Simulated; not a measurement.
# Calculated records

### KCd2P3Pb2: relaxing a made-up structure

Symmetry: R-3m, No. 166, trigonal system. Conventional cell: a = 4.428 Å, b = 4.428 Å, c = 40.935 Å, α = 90.00°, β = 90.00°, γ = 120.00°. Pb has 4 P at 2.93 to 3.01 Å nearest. Nearest to Cd lie 3 P at 2.57 Å and 3 K at 3.69 Å and 3 Pb at 3.74 Å. K has 6 P at 3.49 Å and 6 Cd at 3.69 Å nearest. Nearest to P lie 6 Pb at 2.93 Å. Nearest to P lie 3 Cd at 2.57 Å and 1 Pb at 3.01 Å and 3 K at 3.49 Å. Farther neighbours are not listed.

```
Pb Cd K P
1.0
     2.21394    1.27822   13.64503
    -2.21394    1.27822   13.64503
     0.00000   -2.55643   13.64503
Pb Cd K P
2 2 1 3
Direct
  0.70171 0.70171 0.70171
  0.29829 0.29829 0.29829
  0.89833 0.89833 0.89833
  0.10167 0.10167 0.10167
  0.50000 0.50000 0.50000
  0.00000 0.00000 0.00000
  0.77528 0.77528 0.77528
  0.22472 0.22472 0.22472
```

- method: DFT, PBE, plane-wave PAW, files of the set soft_1, scalar-relativistic, no spin, cell and ions relaxed at zero pressure; PAW set soft_1 (and 1 further level or step)
- program: unnamed code
- settings of one run: cutoff 420 eV, 7×7×7 k-mesh, Fermi-Dirac occupations, smearing width 0.05 eV, PAW set soft 1
- cost: 2 runs, 73 s in all on 4 threads of Arm Neoverse V2, shared host (the runs of this entry)
- notes: Bands cross the Fermi level, so it is a metal or semimetal at this level. Semilocal functionals can close a small real gap, so this isn’t settled for compounds with anions. Spin-orbit coupling is left out, which can matter for elements this heavy.
- space group, relaxed: R-3m
- conventional cell: a = 4.428, b = 4.428, c = 40.935 Å; α = 90.0°, β = 90.0°, γ = 120.0°
- volume per atom: 28.96 Å³ (guess 27.00)

KCd2P3Pb2 relaxes to R-3m with a = 4.428, b = 4.428 and c = 40.935 Å. The guessed volume was 7 % too small.

[Logs are printed without paths, hosts, clocks, repeated set-up lines and the standing remarks that a program may print on its own settings, such as how far it seeks lower states.]

[Hosts, paths, dates, database ids (printed as entryN), source tags and the programs' standing remarks are cut or masked in the printed files.]
